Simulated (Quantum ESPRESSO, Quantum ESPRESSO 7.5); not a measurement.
# Thickness dependence of 1T-ZrSe2

Wanted: polarisability and band edges of 1T-ZrSe2, layer by layer.

Main program and level: Quantum ESPRESSO 7.5; plane-wave DFT, PBE, GBRV ultrasoft pseudopotentials (geometry by pw.x at PBE-D3(BJ), GBRV ultrasoft).

### 1. Set-up

The cell holds 3 atoms: 2 Se and 1 Zr. Cell: a = 3.800 Å, b = 3.800 Å, c = 20.463 Å, α = 90.0°, β = 90.0°, γ = 120.0°. It derives from ZrSe2. Vacuum lies along c.

### 2. Relaxing cell and ions, 1 layer

Cell and atoms are relaxed with a D3(BJ) correction; only the in-plane cell moves (cell_dofree = 2Dxy), and the cutoff is raised for the stress.

Input file n1.relax.in:

```
&control
  prefix = 'n1.relax'
  outdir = './out'
  pseudo_dir = './pseudo'
  nstep = 50
  forc_conv_thr = 0.0004
  calculation = 'vc-relax'
  etot_conv_thr = 1e-06
/
&system
  ibrav = 0
  nat = 3
  ntyp = 2
  ecutwfc = 50
  ecutrho = 250
  vdw_corr = 'grimme-d3'
  dftd3_version = 4
  occupations = 'smearing'
  smearing = 'fd'
  degauss = 0.004
/
&electrons
  conv_thr = 1e-09
  mixing_beta = 0.4
  electron_maxstep = 120
  mixing_mode = 'plain'
/
&ions
/
&cell
  cell_dofree = '2Dxy'
  press_conv_thr = 0.3
/
ATOMIC_SPECIES
  Se  78.9710  se_pbe_v1.uspp.F.UPF
  Zr  91.2240  zr_pbe_v1.uspp.F.UPF
CELL_PARAMETERS angstrom
  3.80000000000000 0.00000000000000 0.00000000000000
  -1.90000000000000 3.29089653438087 0.00000000000000
  0.00000000000000 0.00000000000000 20.46334616616166
ATOMIC_POSITIONS crystal
  Se  0.666666666667 0.333333333333 0.415376836759
  Zr  0.000000000000 0.000000000000 0.500000000000
  Se  0.333333333333 0.666666666667 0.584623163241
K_POINTS automatic
  6 6 1 0 0 0
```

Run with:

```console
OMP_NUM_THREADS=1 mpirun -n 4 pw.x -nk 2 -in n1.relax.in > n1.relax.out
```

The log of the run:

```text
Program PWSCF v.7.5 starts
[citation notice left out]

     Parallel version (MPI & OpenMP), running on       4 processor cores
     Number of MPI processes:                 4
     Threads/MPI process:                     1

     MPI processes distributed on     1 nodes
[...]
Current dimensions of program PWSCF are:
     Max number of different atomic species (ntypx) = 10
     Max number of k-points (npk) =  40000
     Max angular momentum in pseudopotentials (lmaxx) =  4
     Message from routine setup:
     using ibrav=0 with symmetry is DISCOURAGED, use correct ibrav instead

     K-points division:     npool     =       2
     R & G space division:  proc/nbgrp/npool/nimage =       2
     Subspace diagonalization in iterative solution of the eigenvalue problem:
     a serial algorithm will be used

     Parallelization info
     --------------------
     sticks:   dense  smooth     PW     G-vecs:    dense   smooth      PW
     Min         444     351    104                57548    41133    6546
     Max         445     352    107                57559    41152    6551
     Sum         889     703    211               115107    82285   13097

     Using Slab Decomposition

     bravais-lattice index     =            0
     lattice parameter (alat)  =       7.1810  a.u.
     unit-cell volume          =    1726.9155 (a.u.)^3
     number of atoms/cell      =            3
     number of atomic types    =            2
     number of electrons       =        24.00
     number of Kohn-Sham states=           16
     kinetic-energy cutoff     =      50.0000  Ry
     charge density cutoff     =     250.0000  Ry
     scf convergence threshold =      1.0E-09
     mixing beta               =       0.4000
     number of iterations used =            8  plain     mixing
     energy convergence thresh.=      1.0E-06
     force convergence thresh. =      4.0E-04
     press convergence thresh. =      3.0E-01
     Exchange-correlation= SLA  PW   PBE  PBE
                           (   1   4   3   4   0   0   0)
     nstep                     =           50

     celldm(1)=   7.180959  celldm(2)=   0.000000  celldm(3)=   0.000000
     celldm(4)=   0.000000  celldm(5)=   0.000000  celldm(6)=   0.000000

     crystal axes: (cart. coord. in units of alat)
               a(1) = (   1.000000   0.000000   0.000000 )
               a(2) = (  -0.500000   0.866025   0.000000 )
               a(3) = (   0.000000   0.000000   5.385091 )

     reciprocal axes: (cart. coord. in units 2 pi/alat)
               b(1) = (  1.000000  0.577350 -0.000000 )
               b(2) = (  0.000000  1.154701  0.000000 )
               b(3) = (  0.000000 -0.000000  0.185698 )

     PseudoPot. # 1 for Se read from file:
     ./pseudo/se_pbe_v1.uspp.F.UPF
     Pseudo is Ultrasoft + core correction, Zval =  6.0
     Generated by new atomic code, or converted to UPF format
     Using radial grid of  877 points,  6 beta functions with:
                l(1) =   0
                l(2) =   0
                l(3) =   1
                l(4) =   1
                l(5) =   2
                l(6) =   2
     Q(r) pseudized with  8 coefficients,  rinner =    1.300   1.300   1.300
                                                       1.300   1.300

     PseudoPot. # 2 for Zr read from file:
     ./pseudo/zr_pbe_v1.uspp.F.UPF
     Pseudo is Ultrasoft + core correction, Zval = 12.0
     Generated by new atomic code, or converted to UPF format
     Using radial grid of  887 points,  6 beta functions with:
                l(1) =   0
                l(2) =   0
                l(3) =   1
                l(4) =   1
                l(5) =   2
                l(6) =   2
     Q(r) pseudized with  6 coefficients,  rinner =    1.200   1.200   1.200
                                                       1.200   1.200

     atomic species   valence    mass     pseudopotential
     Se                6.00    78.97100     Se( 1.00)
     Zr               12.00    91.22400     Zr( 1.00)

     12 Sym. Ops., with inversion, found

   Cartesian axes

     site n.     atom                  positions (alat units)
         1        Se     tau(   1) = (   0.5000000   0.2886751   2.2368421  )
         2        Zr     tau(   2) = (   0.0000000   0.0000000   2.6925455  )
         3        Se     tau(   3) = (  -0.0000000   0.5773503   3.1482490  )

     --------------------------------------------
     DFT-D3 Dispersion Correction (3-body terms):
     --------------------------------------------
       Reference C6 values for interpolation:

         atom   Coordination number   C6
         Se         0.000           427.35
         Se         0.990           427.57
         Se         1.981           421.05
         Zr         0.000          3645.44
         Zr         1.935          1137.36
         Zr         3.911           917.38

       Values used:

         atom   Coordination number  R0_AB[au]  C6      C8
         Se         3.078            3.332    421.05  29958.36
         Zr         8.206            3.836    917.38 152111.45
         Se         3.078            3.332    421.05  29958.36

         Molecular C6 ( Ry / a.u.^6 ) =      5074.23

     number of k points=     7  Fermi-Dirac smearing, width (Ry)=  0.0040
                       cart. coord. in units 2pi/alat
        k(    1) = (   0.0000000   0.0000000   0.0000000), wk =   0.0555556
        k(    2) = (   0.0000000   0.1924501   0.0000000), wk =   0.3333333
        k(    3) = (   0.0000000   0.3849002   0.0000000), wk =   0.3333333
        k(    4) = (   0.0000000  -0.5773503   0.0000000), wk =   0.1666667
        k(    5) = (   0.1666667   0.2886751   0.0000000), wk =   0.3333333
        k(    6) = (   0.1666667   0.4811252   0.0000000), wk =   0.6666667
        k(    7) = (   0.3333333   0.5773503   0.0000000), wk =   0.1111111

     Dense  grid:   115107 G-vectors     FFT dimensions: (  40,  40, 200)

     Smooth grid:    82285 G-vectors     FFT dimensions: (  36,  36, 180)

     Estimated max dynamical RAM per process >     140.66 MB

     Estimated total dynamical RAM >     534.52 MB

     Initial potential from superposition of free atoms

     starting charge      23.9977, renormalised to      24.0000

     negative rho (up, down):  6.079E-02 0.000E+00
     Starting wfcs are   21 randomized atomic wfcs

     total cpu time spent up to now is        1.9 secs

     per-process dynamical memory:    58.8 Mb

     Self-consistent Calculation

     iteration #  1     ecut=    50.00 Ry     beta= 0.40
     Davidson diagonalization with overlap
     ethr =  1.00E-02,  avg # of iterations =  2.0

[...]
0.00000000   0.00000000  -0.00011996            0.00        0.00      -17.65

     Energy error            =      5.6E-03 Ry
     Gradient error          =      3.2E-02 Ry/Bohr
     Cell gradient error     =      1.0E+01 kbar

     number of scf cycles    =   3
     number of bfgs steps    =   2

     enthalpy           old  =    -186.7031789532 Ry
     enthalpy           new  =    -186.7087792136 Ry

     CASE: enthalpy          _new < enthalpy          _old

     new trust radius        =       0.0908461950 bohr
     new conv_thr            =       0.0000000008 Ry

     new unit-cell volume =   1688.82620 a.u.^3 (   250.25822 Ang^3 )
     density =      1.65329 g/cm^3

CELL_PARAMETERS (angstrom)
   3.757859484  -0.000000000   0.000000000
  -1.878929742   3.254401777   0.000000000
   0.000000000   0.000000000  20.463346166

ATOMIC_POSITIONS (crystal)
Se               0.6666666667        0.3333333333        0.4207160657
Zr               0.0000000000        0.0000000000        0.5000000000
Se               0.3333333333        0.6666666667        0.5792839343

[...]
NEW-OLD atomic charge density approx. for the potential
     New effective cutoffs (rho, wfc):  255.36   51.11

     negative rho (up, down):  6.330E-02 0.000E+00

     total cpu time spent up to now is       74.4 secs

     per-process dynamical memory:    63.7 Mb

[...]
!    total energy              =    -186.71358404 Ry
[...]
Total force =     0.017246     Total SCF correction =     0.000001
[...]
number of bfgs steps    =   3
[...]
new trust radius        =       0.0525847751 bohr
[...]
!    total energy              =    -186.71425833 Ry
[...]
Total force =     0.000373     Total SCF correction =     0.000024
[...]
number of bfgs steps    =   4
[...]
new trust radius        =       0.0032770414 bohr
[...]
!    total energy              =    -186.71426946 Ry
[...]
Total force =     0.000964     Total SCF correction =     0.000005
[...]
number of bfgs steps    =   5
[...]
new trust radius        =       0.0044814492 bohr
[...]
!    total energy              =    -186.71428084 Ry
[...]
Total force =     0.001626     Total SCF correction =     0.000001
[...]
number of bfgs steps    =   6
[...]
new trust radius        =       0.0049295941 bohr
[...]
!    total energy              =    -186.71429322 Ry
[...]
Total force =     0.001816     Total SCF correction =     0.000005
[...]
number of bfgs steps    =   7
[...]
new trust radius        =       0.0073943912 bohr
[...]
!    total energy              =    -186.71430974 Ry
[...]
Total force =     0.001624     Total SCF correction =     0.000000
[...]
number of bfgs steps    =   8
[...]
new trust radius        =       0.0110915868 bohr
[...]
!    total energy              =    -186.71432367 Ry
[...]
Total force =     0.000713     Total SCF correction =     0.000002
[...]
number of bfgs steps    =   9
[...]
new trust radius        =       0.0020507365 bohr
[...]
!    total energy              =    -186.71432472 Ry
[...]
Total force =     0.000244     Total SCF correction =     0.000000
[...]
number of bfgs steps    =  10
[...]
new trust radius        =       0.0005957270 bohr
[...]
!    total energy              =    -186.71432491 Ry
[...]
Total force =     0.000019     Total SCF correction =     0.000002
[...]
Self-consistent Calculation

     iteration #  1     ecut=    50.00 Ry     beta= 0.40
     Davidson diagonalization with overlap
     ethr =  1.00E-06,  avg # of iterations = 13.3

     negative rho (up, down):  6.040E-02 0.000E+00

     total cpu time spent up to now is      269.1 secs

     total energy              =    -186.69534461 Ry
     estimated scf accuracy    <       0.12583538 Ry

[...]
iteration # 13     ecut=    50.00 Ry     beta= 0.40
[...]
negative rho (up, down):  6.198E-02 0.000E+00

[...]
End of self-consistent calculation

          k = 0.0000 0.0000 0.0000 (  9987 PWs)   bands (ev):

   -51.0679 -29.1160 -28.9984 -28.9984 -14.6124 -13.7233  -5.7327  -4.1127
    -4.1127  -2.8127  -1.5934  -1.5934  -0.5022  -0.5022   0.0417   2.8959

          k = 0.0000 0.1944 0.0000 ( 10054 PWs)   bands (ev):

   -51.0646 -29.1045 -29.0478 -29.0091 -14.3746 -13.7098  -5.3978  -4.6977
    -4.0000  -3.2301  -2.3741  -2.2741  -0.5588   0.2571   0.5414   1.9962

          k = 0.0000 0.3887 0.0000 ( 10096 PWs)   bands (ev):

   -51.0579 -29.1457 -29.0804 -29.0304 -13.9040 -13.6248  -5.4907  -4.9256
    -4.3569  -3.9733  -2.8138  -2.6739  -1.0109   0.8465   1.0999   2.6671

          k =-0.0000-0.5831 0.0000 ( 10138 PWs)   bands (ev):

   -51.0546 -29.1933 -29.0688 -29.0410 -13.7915 -13.4204  -6.1523  -4.8204
    -4.2215  -4.0745  -3.1518  -2.6551  -1.1957   1.0320   1.4142   3.1721

          k = 0.1683 0.2915 0.0000 ( 10110 PWs)   bands (ev):

   -51.0596 -29.1115 -29.0873 -29.0343 -13.9951 -13.6825  -5.0222  -4.9742
    -4.4784  -3.7175  -3.3628  -2.4615  -0.2213   0.1650   1.1670   2.1457

          k = 0.1683 0.4859 0.0000 ( 10128 PWs)   bands (ev):

   -51.0546 -29.1676 -29.0711 -29.0650 -13.7039 -13.5183  -5.7085  -5.0021
    -4.1640  -4.0080  -3.6918  -3.1223  -0.3408   0.7564   1.2343   2.4166

[...]
the Fermi energy is    -1.4077 ev

!    total energy              =    -186.71432292 Ry
     estimated scf accuracy    <          1.9E-12 Ry
     smearing contrib. (-TS)   =      -0.00013555 Ry
     internal energy E=F+TS    =    -186.71418737 Ry

     The total energy is F=E-TS. E is the sum of the following terms:
     one-electron contribution =    -685.10243796 Ry
     hartree contribution      =     342.98683419 Ry
     xc contribution           =     -77.20754909 Ry
     ewald contribution        =     232.66848157 Ry
     DFT-D3 Dispersion         =      -0.05951609 Ry

     convergence has been achieved in  13 iterations

     negative rho (up, down):  6.198E-02 0.000E+00

     Forces acting on atoms (cartesian axes, Ry/au):

     atom    1 type  1   force =    -0.00000000   -0.00000000    0.00001146
     atom    2 type  2   force =     0.00000000    0.00000000    0.00000000
     atom    3 type  1   force =     0.00000000    0.00000000   -0.00001146

     Total force =     0.000016     Total SCF correction =     0.000004
     SCF correction compared to forces is large: reduce conv_thr to get better values

     Computing stress (Cartesian axis) and pressure

     negative rho (up, down):  6.198E-02 0.000E+00
          total   stress  (Ry/bohr**3)                   (kbar)     P=       -0.03
  -0.00000009  -0.00000000   0.00000000           -0.01       -0.00        0.00
   0.00000000  -0.00000009   0.00000000            0.00       -0.01        0.00
  -0.00000000  -0.00000000  -0.00000035           -0.00       -0.00       -0.05

[...]
=------------------------------------------------------------------------------=
   JOB DONE.
=------------------------------------------------------------------------------=
```

The job ended after 5 min (4 MPI ranks of Arm Neoverse N1, shared host; peak memory 0.69 GiB; 20 min of CPU time).

The steps of the relaxation:

| step | energy less that of the first step (eV) | largest force (eV/Å) | volume (Å³) |
| --- | --- | --- | --- |
| 1 | 0.0000 | 1.4156 | 255.90 |
| 2 | -0.0902 | 1.1474 | 254.36 |
| 3 | -0.1664 | 0.8308 | 252.69 |
| 4 | -0.2318 | 0.3135 | 250.26 |
| 5 | -0.2410 | 0.0068 | 248.98 |
| 6 | -0.2411 | 0.0175 | 249.17 |
| 7 | -0.2413 | 0.0296 | 249.45 |
| 8 | -0.2414 | 0.0330 | 249.75 |
| 9 | -0.2417 | 0.0295 | 250.20 |
| 10 | -0.2419 | 0.0130 | 250.87 |
| 11 | -0.2419 | 0.0044 | 250.94 |
| 12 | -0.2419 | 0.0003 | 250.92 |
| 13 | -0.2418 | 0.0003 | 250.92 |

```
cell as run  before  after  change
      a (Å)   3.800  3.763  -1.0 %
      b (Å)   3.800  3.763  -1.0 %
```

The atoms that moved most (Å, along periodic axes as changes of fractional coordinates times the final cell, across vacuum about the mean position):

```csv
atom,dx,dy,dz,length
Se1,0.000,0.000,0.143,0.143
Se3,0.000,0.000,-0.143,0.143
```

Final coordinates:

```xyz
3
Lattice="3.7628 0.0000 0.0000 -1.8814 3.2587 0.0000 0.0000 0.0000 20.4633" Properties=species:S:1:pos:R:3
Se    1.8814    1.0862    8.6431
Zr    0.0000    0.0000   10.2317
Se    0.0000    2.1725   11.8203
```

 The last row is no step: it is a fresh SCF in the final cell with a new plane-wave basis, +0 meV from the row before.

Numbers from this step:

- free energy: -2540.3778 eV
- energy at zero smearing: -2540.3769 eV
- Fermi energy: -1.408 eV

(Part 1 of 7 ends here.)

[Logs are printed without paths, hosts, clocks, repeated set-up lines and the standing remarks that a program may print on its own settings, such as how far it seeks lower states.]

[Hosts, paths, dates, database ids (printed as entryN), source tags and the programs' standing remarks are cut or masked in the printed files.]

[Maps of the electrostatic potential energy from the unnamed code leave out the sawtooth potential of an applied field or a dipole correction, so their vacuum need not be flat; planar profiles and work functions include it.]
